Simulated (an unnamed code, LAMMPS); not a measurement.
# Forces and charges in free surface of ionic liquid triethylsulfonium formate with water at 300 K (81 atoms), part 2 of 2

Wanted: forces, charges and levels of free surface of ionic liquid triethylsulfonium formate with water at 300 K (81 atoms).

unnamed code; Kohn-Sham DFT, PBE+D4, PAW (set soft_2), plane waves.

The cell: 21 C, 3 S, 50 H and 7 O. The network of contacts between molecules at the start is that of the classical potential that made the cell. Only the Γ point is sampled, in a cell whose shortest periodic width is 8 Å.

So far. Step 3 (Plane-wave single point): Between -21 and -14 eV lie 34 more states.

## 3. Plane-wave single point (continued)

Planar average of the electrostatic potential energy along the normal, with the Fermi level as zero, after a running mean with a triangular window 4 Å wide at its base:

```
height (Å)  potential energy (eV)
       0.0                  -1.04
       0.6                  -1.19
       1.2                  -0.52
       1.8                   0.70
       2.4                   1.87
       2.9                   2.73
       3.7                   3.31
       4.3                   3.48
       4.9                   3.58
       5.5                   3.65
       6.0                   3.72
       6.6                   3.79
       7.2                   3.87
       7.8                   3.94
       8.4                   4.00
       9.0                   4.05
       9.6                   3.96
      10.2                   3.57
      10.9                   2.16
      11.5                   0.55
      12.1                  -0.76
      12.7                  -0.99
      13.3                   0.21
      13.9                   1.79
      14.4                   2.83
      15.0                   2.63
      15.6                   1.43
      16.2                   0.18
      16.8                  -0.46
      17.4                  -0.18
      18.1                   1.08
      18.7                   2.10
      19.3                   2.36
      19.9                   1.69
      20.5                   0.38
      21.1                  -0.86
```

Valence density in the ca plane at fractional y = 0.401, with atoms of C and S and H and O within 0.2 Å of it. It is the smooth field of the valence electrons, not physical close to the nuclei.

Ten steps, logarithmic in the rise over the least value, from '0' (0.0 e/Å³) to '9' (6.2 e/Å³), each cell a mean:
```
00000000000000000000000000000112333210000124
00000000000000000000011000000113443210000134
00000000000000000000000000000024654210000123
00000000000000000000000000000024664200000011
00000000000000000000000000000013542100000000
00000000000000000000000000000001221000000000
00000000000000000000000000000000000000000000
00000000000000000000000000001111000000000000
00000000000000000000011110012221100000000000
00000000000000000000124432122332100000000000
00000000000000000111257763222332100000000000
00000000000000001233479985212221000000000111
00000000000000012455679985211111000000000111
00000000000000012467778864200000000000000112
00000000000000002356766532100000000000000112
00000000000000001245664210001110000000000122
00000000000000000135653100012222111110012344
00000000000000000134543100013443333321114566
00000000000000000123332100013444555542124677
00000000000000000011211000012345666653113567
00000000000000000000000000002345666653111346
00000000000000000000000000001234555543100135
00000000000000000000000000001223344431000124
```
Columns run along c (16.0 Å, from fractional 0.25 to 1.00 of the cell), rows up along a (8.5 Å). Atoms in or near the plane, at fractional coordinates: C at (0.00, 0.16), H at (0.80, 0.84), C at (0.59, 0.38), O at (0.64, 0.47).

Electrostatic potential energy in the ca plane at fractional y = 0.401, with atoms of C and S and H and O within 0.2 Å of it. With pseudopotentials it is smooth inside the atoms' cores, unlike the true potential.

Ten even steps from '0' (-33 eV) to '9' (5 eV), each cell a mean:
```
53410689999999999999999999999999999999999999
77754789999999999999999999999999999999999999
88888899999999999999999999999999999999999999
89999999999999999999999999999999999999999999
99999999999999999999999999999999999999999999
99999999999999999999999999999999999999999999
99999999999999999999999999999999999999999999
99999999999999999999999999999999999999999999
99888899999999999999999999999999999999999999
98888889999999999999999999999999999999999999
88888888999999999999999999999999999973389999
88888888999999999999999999999999988720049999
87666788899999999999999999999998873200049999
75212688899999999999999999999998740001389999
72000278899999999999999999999999840017999999
61000178899999999999999999999999973258999999
63000378999999999999999999999999987789999998
24324688999999999999999999999999998899999988
01677888999999999999999999999999999999999998
02688889999999999999999999999999999999999998
24688899999999999999999999999999999999999998
42478899999999999999999999999999999999999998
20145889999999999999999999999999999999999999
```
Columns run along c (16.0 Å, from fractional 0.00 to 0.75 of the cell; values clipped at the 3rd and 97th percentile), rows up along a (8.5 Å). Atoms in or near the plane, at fractional coordinates: S at (0.06, 0.32), H at (0.07, 0.96), C at (0.59, 0.38), O at (0.64, 0.47).

Mean Löwdin charges: C -0.28, H +0.21, O -0.58, S +0.74 e (they miss 1.5 % of the electrons, so they add up to more than the cell's charge).

## 4. Structure statistics

Bonds and neighbours are counted at the geometry of the runs.

Normalised to the volume that the atoms fill. Pair distribution functions g(r), in bins of 0.2 Å:

```
r (Å)  total   H-H    H-C   H-O   H-S   C-C    C-O
 0.90   0.13  0.00   0.00  1.26  0.00  0.00   0.00
 1.10   5.22  0.00  15.90  1.14  0.00  0.00   0.00
 1.30   0.49  0.00   0.00  0.00  0.00  0.00  10.85
 1.50   0.55  0.00   0.00  0.48  0.00  7.45   0.00
 1.70   1.27  3.11   0.00  0.40  0.00  0.00   0.00
 1.90   0.74  0.98   0.00  0.61  0.00  0.00   0.00
 2.10   1.08  0.08   2.91  1.14  0.00  0.00   0.00
 2.30   0.83  0.76   0.95  0.21  3.08  0.00   0.00
 2.50   1.37  2.18   0.38  1.33  5.50  0.00   0.00
 2.70   0.84  0.52   0.55  0.96  1.89  2.08   0.00
 2.90   1.08  0.89   1.20  1.95  1.97  0.24   0.35
 3.10   0.76  1.02   0.54  0.76  1.80  0.38   0.29
 3.30   0.73  0.65   0.54  1.31  0.52  0.69   2.10
 3.50   0.78  0.98   0.66  0.78  0.24  0.31   1.60
 3.70   0.84  0.66   0.99  0.88  1.44  0.84   1.24
 3.90   0.88  1.08   0.84  0.79  0.57  0.62   1.13
 4.10   0.88  0.68   0.98  1.22  0.16  1.70   0.84
 4.30   1.08  0.97   1.36  1.23  0.00  1.02   1.39
 4.50   1.02  1.04   0.89  1.42  0.41  1.13   1.56
 4.70   0.99  1.03   1.00  1.15  0.25  1.12   1.17
 4.90   1.03  1.06   1.08  0.90  0.59  1.19   1.32
 5.10   0.78  0.77   0.68  1.25  0.86  0.30   0.77
 5.30   0.93  0.95   0.82  1.03  0.50  1.02   1.21
 5.50   0.90  0.79   0.95  0.87  1.12  0.95   1.22
 5.70   0.89  0.87   0.98  1.15  0.86  0.52   0.53
 5.90   0.83  0.99   0.75  0.72  0.64  0.88   0.73
 6.10   0.80  0.83   0.81  0.64  0.53  0.82   0.84
 6.30   0.92  0.87   0.98  0.99  1.07  0.77   0.65
```

Bonds by pair of elements; cutoffs follow the first minimum of g(r), held within bounds set by covalent radii, and pairs that aren't listed don't count as bonded:

```
pair A-B  cutoff (Å)  bonds  mean length (Å)  spread (Å)  shortest (Å)  B about A  A about B
     H-C        1.34     48             1.09       0.033          1.03       0.96       2.29
     H-O        1.21      2                1           0             1       0.04      0.286
     C-C        1.85      9             1.52       0.027          1.47      0.857      0.857
     C-O        1.68      6             1.26       0.025          1.22      0.286      0.857
     C-S        2.21      9             1.84       0.033          1.78      0.429          3
```

How many atoms have how many bonded neighbours:

```
element  mean   1  2  3   4
      C  3.86   0  0  3  18
      H     1  50  0  0   0
      O  1.14   6  1  0   0
      S     3   0  0  3   0
```

Bond angles (no mean is given where the spread exceeds 20°):

```
angle  count  mean (°)  spread (°)
C-C-H     45       110         4.4
H-C-H     36       108         4.7
H-C-S     18       109         4.8
C-C-S      9       110         2.8
C-S-C      9      95.7         2.5
```

Bond length by coordination (bonds to H left out):

```
element  coordination  atoms  mean bond length (Å)
      C             3      3                  1.26
      C             4     18                  1.63
      O             1      6                  1.26
```

With the cutoffs above, 86 % of C atoms have 4, all H atoms have 1, 86 % of O atoms have 1 and all S atoms have 3 bonded neighbours. The C-C-H angle averages 110° with a spread of 4°.

The surroundings of C5, which bears the longest force, nearest first, numbered as they follow in the input and with coordinates relative to it.

```
atom      x      y      z  distance (Å)  bonds  Löwdin charge (e)     Fx     Fy  Fz (eV/Å)
  C5   0.00   0.00   0.00          0.00      4              -0.46  -1.19   2.11      -3.06
 H15   0.04  -1.02   0.13          1.03      1               0.25   0.35  -2.19       0.69
 H16   0.57   0.58   0.68          1.06      1               0.22   0.71   0.35       1.04
 H17   0.44   0.18  -1.03          1.13      1               0.19  -0.14  -0.23       0.78
  C4  -1.46   0.46  -0.01          1.53      4              -0.35  -0.11  -0.96       0.49
 H14  -1.85   0.50   1.03          2.18      1               0.22   0.19   0.55      -0.32
 H13  -2.21  -0.19  -0.51          2.27      1               0.22   0.51  -0.25      -0.23
  S3  -1.72   2.05  -0.84          2.81      3               0.78  -1.36  -0.28       1.50
 O67   2.45  -1.52  -0.09          2.89      1              -0.56   0.38   0.10       0.10
 H12  -0.70   2.61   1.12          2.93      1               0.23   0.06   0.61       0.59
 H11   0.37   2.89  -0.28          2.93      1               0.21   0.10  -0.23       0.07
```

The column of bonds counts only the pairs H-C within 1.34 Å, H-O within 1.21 Å, C-C within 1.85 Å, C-O within 1.68 Å, C-S within 2.21 Å; other neighbours, such as metal atoms beside each other in a compound, aren't counted, and periodic images can show an atom twice.

## 5. What came out

```json
{
  "free energy per atom": "-157.3660 eV/atom",
  "r.m.s. force component": "0.9078 eV/Å",
  "gap (highest filled to lowest empty level)": "1.309 eV",
  "wall time of the 1 DFT run": "4.8 s"
}
```

In words: The highest filled and lowest empty levels differ by 1.31 eV (at Γ alone); a semilocal functional tends to put such gaps too low. With the cutoffs above, 86 % of C atoms have 4, all H atoms have 1, 86 % of O atoms have 1 and all S atoms have 3 bonded neighbours.

**Limits.** The force components of 0.91 eV/Å r.m.s. come partly from thermal motion and partly from the difference between the classical potential and DFT, above all in bond lengths inside molecules.

What the underlying runs cost (H50C21S3O7, 81 atoms), on shared hosts:

| program | run | level | k-mesh | cutoff | hardware | wall time |
| --- | --- | --- | --- | --- | --- | --- |
| unnamed code | SCF and DOS | PBE+D4 | 1×1×1 | 420 eV | 8 threads of Arm Neoverse V2 | 4.8 s |

[Logs are printed without paths, hosts, clocks, repeated set-up lines and the standing remarks that a program may print on its own settings, such as how far it seeks lower states.]

[Hosts, paths, dates, database ids (printed as entryN), source tags and the programs' standing remarks are cut or masked in the printed files.]
